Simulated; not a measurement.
# One crystal, many levels of theory: SnSe2/SnSe2/SnSe2 (1T multilayer)

Aim: the gap of SnSe2/SnSe2/SnSe2 (1T multilayer) at several levels of theory on one structure, with the time that each takes.

Program: an electronic-structure code. Level of theory: density functionals, hybrids and G0W0, plane waves, PAW. Results are calculated unless marked as measured.

Report form: the programs' logs are mostly left out.

In doubt: masses and optical values from hybrid runs of this build are listed as unsure (step 6), which bears on the screening that GW takes from such a start.

## (1) The structure

The cell holds 9 atoms: 3 Sn and 6 Se. Cell: a = 3.839 Å, b = 3.839 Å, c = 53.500 Å, α = 90.0°, β = 90.0°, γ = 120.0°. It derives from Se2Sn1. Regions: layer 1 (SnSe2), 3 atoms (1 Sn and 2 Se); layer 2 (SnSe2), 3 atoms (1 Sn and 2 Se); layer 3 (SnSe2), 3 atoms (1 Sn and 2 Se). Vacuum lies along c.

The structure was relaxed with PBE-D3(BJ). At the settings of the band run the largest force is still 0.10 eV/Å. The runs that relaxed it are not among those shown. The Coulomb interaction is cut off across the vacuum.

## (2) PBE on the 6×6×1 mesh

The cheap functional maps the bands first; the places of the edges decide which points the dearer methods must see.

This step: DFT, PBE, plane waves, PAW; PAW set soft_1.

input.yaml

```yaml
crystal:
  lattice:
    - [3.839242857, 0.0, 0.0]
    - [-1.9196214285, 3.3248818455, 0.0]
    - [0.0, 0.0, 53.5]
  atoms:
    - { symbol: Sn, position: [0.0, 0.0, 0.3879636365] }
    - { symbol: Se, position: [0.3333333333, 0.6666666667, 0.4177533485] }
    - { symbol: Se, position: [0.6666666667, 0.3333333333, 0.3581780851] }
    - { symbol: Sn, position: [0.0, 0.0, 0.5] }
    - { symbol: Se, position: [0.3333333333, 0.6666666667, 0.5297559054] }
    - { symbol: Se, position: [0.6666666667, 0.3333333333, 0.4702440946] }
    - { symbol: Sn, position: [0.0, 0.0, 0.6120363635] }
    - { symbol: Se, position: [0.3333333333, 0.6666666667, 0.6418219149] }
    - { symbol: Se, position: [0.6666666667, 0.3333333333, 0.5822466515] }
  periodic: [true, true, false]
kpoints:
  mp_grid: { grid: [6, 6, 1] }
  band_path:
    path:
      - [0, 0, 0]
      - [0.5, 0, 0]
      - [0.3333333333333, 0.3333333333333, 0]
      - [0, 0, 0]
    npoints: 10
hamiltonian:
  xc: pbe
  pseudopotentials: { kind: paw, paw: { folder: soft_1 } }
scf:
  occupations: { method: fermi_dirac, width: 0.02 }
  n_extra_bands: 7
output:
  eigenvalues: true
  forces: true
  stress: true
  write_density: true
  write_potential: true
  elf: true
  volumetric_format: npy
```

Command:

```bash
> dft run input.yaml --threads 3 --pin off --max-ram 92160MiB --backend cuda --events-out ev --progress --plain --runs-dir out --devices 1 --max-vram 13GiB
```

Elapsed: 10 s, on 1 × NVIDIA H100 80GB HBM3 (shared by 6 runs) with 3 threads of AMD EPYC 7R13 (Zen 3), shared host; peak memory 1.3 GiB.

This step gave:

* filled bands: 69
* gap: 0.6446 eV
* valence top at: k = (0.100, 0.100, 0.000)
* conduction bottom at: M
* least direct gap: 0.9270 eV
* cell height: 53.50 Å
* thickness between outer atoms: 15.17 Å
* ionisation potential (top face): 5.888 eV
* electron affinity (top face): 5.243 eV

The gap is indirect, with the least direct gap 0.28 eV higher.

## (3) PBE+SOC on the 6×6×1 mesh

The many-body steps leave out spin-orbit coupling, so its effect is taken from a two-component run, with twice the bands.

This step: DFT, PBE with spin-orbit coupling, plane waves, PAW; PAW set soft_1.

Edit input.yaml of step 2 so:

```diff
@@ -20,13 +20,17 @@
     path:
-      - [0, 0, 0]
-      - [0.5, 0, 0]
-      - [0.3333333333333, 0.3333333333333, 0]
-      - [0, 0, 0]
-    npoints: 10
+      - [0.0, 0.0, 0.0]
+      - [0.5, 0.0, 0.0]
+      - [0.3333333333, 0.3333333333, 0.0]
+      - [0.1, 0.1, 0.0]
+      - [0.45, 0.0, 0.0]
+    npoints: 1
 hamiltonian:
   xc: pbe
-  pseudopotentials: { kind: paw, paw: { folder: soft_1 } }
+  pseudopotentials: { kind: paw_fr, paw: { folder: soft_1 } }
 scf:
   occupations: { method: fermi_dirac, width: 0.02 }
-  n_extra_bands: 7
+  n_extra_bands: 14
+magnetization:
+  noncollinear: true
+  spin_orbit: true
 output:
@@ -35,5 +39 @@
   stress: true
-  write_density: true
-  write_potential: true
-  elf: true
-  volumetric_format: npy
```

It took 22 s on 1 × NVIDIA H100 80GB HBM3 (shared by 6 runs) with 3 threads; peak memory 1.5 GiB.

Numbers from this step:

| Property | Result |
| --- | --- |
| gap | 0.6258 eV |
| valence top at | k = (0.000, 0.167, 0.000) |
| conduction bottom at | M |
| least direct gap | 0.9355 eV |
| cell height | 53.50 Å |
| thickness between outer atoms | 15.17 Å |
| ionisation potential (top face) | 5.851 eV |
| electron affinity (top face) | 5.225 eV |

The gap stands −0.02 eV against PBE.

## (4) HSE06 on the 6×6×1 mesh

HSE06 mixes in a quarter of exact exchange at short range. Exchange couples all pairs of k points, which makes a full band path dear, so levels are read on the mesh and at chosen points.

This step: DFT, HSE06, plane waves, PAW; PAW set soft_1.

Edit input.yaml of step 3 so:

```diff
@@ -27,13 +27,12 @@
 hamiltonian:
-  xc: pbe
-  pseudopotentials: { kind: paw_fr, paw: { folder: soft_1 } }
+  xc: hse06
+  pseudopotentials: { kind: paw, paw: { folder: soft_1 } }
 scf:
-  occupations: { method: fermi_dirac, width: 0.02 }
-  n_extra_bands: 14
-magnetization:
-  noncollinear: true
-  spin_orbit: true
+  occupations: { method: fixed }
+  n_extra_bands: 7
 output:
   eigenvalues: true
-  forces: true
-  stress: true
+  write_density: true
+  write_potential: true
+  elf: true
+  volumetric_format: npy
```

Run time: 1.9 min. Hardware: 1 × NVIDIA H100 80GB HBM3 (shared by 6 runs) with 3 threads; peak memory 2.5 GiB.

Numbers from this step:

```yaml
gap: 1.272 eV
valence_top_at: k = (0.100, 0.100, 0.000)
conduction_bottom_at: M
least_direct_gap: 1.562 eV
ionisation_potential_top_face: 6.434 eV
electron_affinity_top_face: 5.161 eV
```

The gap stands +0.63 eV against PBE.

## (5) G0W0@PBE, 6×6×1 mesh, 908 empty bands, screening to 70 eV, PAW set soft_1 files

G0W0 replaces the xc potential by the self-energy, built once from these orbitals. Only a window of levels is corrected, while the sums run over the empty bands that the input names. This step takes PAW set soft_1 files.

This step: G0W0 on PBE, plane waves, PAW; PAW set soft_1.

Edit input.yaml of step 4 so:

```diff
@@ -18,12 +18,4 @@
   mp_grid: { grid: [6, 6, 1] }
-  band_path:
-    path:
-      - [0.0, 0.0, 0.0]
-      - [0.5, 0.0, 0.0]
-      - [0.3333333333, 0.3333333333, 0.0]
-      - [0.1, 0.1, 0.0]
-      - [0.45, 0.0, 0.0]
-    npoints: 1
 hamiltonian:
-  xc: hse06
+  xc: pbe
   pseudopotentials: { kind: paw, paw: { folder: soft_1 } }
@@ -31,8 +23,8 @@
   occupations: { method: fixed }
-  n_extra_bands: 7
-output:
-  eigenvalues: true
-  write_density: true
-  write_potential: true
-  elf: true
-  volumetric_format: npy
+  convergence: { dr2_threshold: 1.0e-10 }
+gw:
+  n_empty_bands: 908
+  ecut_chi: 70.0
+  qp_bands: [v3, c3]
+  qp_kpoints: band_edges
+  screening: { model: contour_deformation }
```

Wall time 63 s (1 × NVIDIA H100 80GB HBM3 (shared by 6 runs) with 3 threads); peak memory 3.9 GiB.

Numbers from this step:

* bands summed: 977
* plane waves in the screening matrix: 955
* G0W0 gap on the mesh: 1.232 eV
* k of the valence top: 0, 0.1667, 0
* k of the conduction bottom: 0, -0.5, 0
* starting gap on the mesh: 0.6848 eV
* least direct G0W0 gap on the computed points: 1.502 eV

The gap on the mesh goes from 0.68 eV to 1.23 eV, a correction of +0.55 eV. Between the two edge states, bare exchange in place of the xc potential would open the gap by 4.82 eV, and correlation takes back 4.28 eV. The start differs from the 0.64 eV found before because this mesh misses an edge.

## (6) G0W0@HSE06, 6×6×1 mesh, 422 empty bands, screening to 42 eV, PAW set soft_1 files

One-shot GW remembers its start. Another functional's orbitals and levels show by how much. Bands and cutoff are not those of the step before, so part of the change comes from them.

This step: G0W0 on HSE06, plane waves, PAW; PAW set soft_1.

Edit input.yaml of step 5 so:

```diff
@@ -19,3 +19,3 @@
 hamiltonian:
-  xc: pbe
+  xc: hse06
   pseudopotentials: { kind: paw, paw: { folder: soft_1 } }
@@ -23,6 +23,5 @@
   occupations: { method: fixed }
-  convergence: { dr2_threshold: 1.0e-10 }
 gw:
-  n_empty_bands: 908
-  ecut_chi: 70.0
+  n_empty_bands: 422
+  ecut_chi: 42
   qp_bands: [v3, c3]
```

Wall time 11 min (1 × NVIDIA H100 80GB HBM3 (shared by 6 runs) with 3 threads); peak memory 4 GiB; 13 min of CPU time.

This step gave:

```
bands summed                                 : 491
plane waves in the screening matrix          : 393
G0W0 gap on the mesh                         : 1.590 eV
k of the valence top                         : 0, 0.1667, 0
k of the conduction bottom                   : 0, -0.5, 0
starting gap on the mesh                     : 1.297 eV
least direct G0W0 gap on the computed points : 1.887 eV
```

Against the run with 6×6×1 mesh, 908 empty bands, screening to 70 eV, PAW set soft_1 files on PBE, the gap moves by +0.36 eV, while the start moved by +0.61 eV.

## (7) All levels together

Times are wall times on 1 × NVIDIA H100 80GB HBM3 (shared by 6 runs) with 3 threads of AMD EPYC 7R13 (Zen 3), shared host, good to a factor of about two. G0W0 rows are gaps on the mesh, lowered by the amount that the mesh misses the start's edges, a rough step that assumes the same correction there, and left as they are where G0W0 moved an edge. Each GW time includes its own self-consistent start, and the row with a band path holds that path's cost.

```csv
level,mesh,"empty bands, cutoff",gap (eV),least direct gap (eV),time
PBE,6×6×1,-,0.64,0.93,10 s
PBE+SOC,6×6×1,-,0.63,0.94,22 s
HSE06,6×6×1,-,1.27,1.56,1.9 min
G0W0@PBE,6×6×1,"908, 70 eV",1.19,-,63 s
G0W0@HSE06,6×6×1,"422, 42 eV",1.57,-,11 min
```

## (8) Summary of results

```yaml
pbe: 0.64 eV
pbe_soc: 0.63 eV
hse06: 1.27 eV
g0w0_pbe: 1.19 eV (977 bands)
g0w0_hse06: 1.57 eV (491 bands)
how_g0w0_is_read: gap on the mesh, lowered by the amount that the mesh misses the start's edges, a rough step that assumes the same correction there
known_limits: not at the basis limit; coarse mesh for a sheet; no spin-orbit coupling
```

In words: The lowest rung within 0.25 eV of G0W0@PBE is HSE06 (1.27 eV), though that yardstick moves with the start of G0W0. Of the functionals, HSE06 lies nearest G0W0@PBE (+0.08 eV). The G0W0 values span 0.37 eV over their starting points, which themselves span 0.63 eV; the highest and lowest are at different counts of bands, so the spread is not like for like. Spin-orbit coupling changes the PBE gap by −0.02 eV; only rows marked SOC hold it. The G0W0 rows differ in bands and cutoff, so their differences hold a basis part of either sign. Bands and cutoff are finite, so the gap is not at the basis limit. The miss can reach some tenths of an eV and take either sign; the mesh is an error of its own. The mesh in the plane is coarse for a sheet; gap and any exciton binding can still move on denser ones.

[Paths, hosts, dates, memory and timing lines, banners, echoed tables and standing remarks are left out of the program output.]

[Logs are printed without paths, hosts, clocks, repeated set-up lines and the standing remarks that a program may print on its own settings, such as how far it seeks lower states.]

[Runs of the session that timed out or met a known fault of the program may be left out.]

[Cells called generated may have been cut or substituted from an entry of the Crystallography Open Database or the Materials Project.]

[Hosts, paths, dates, database ids (printed as entryN), source tags and the programs' standing remarks are cut or masked in the printed files.]
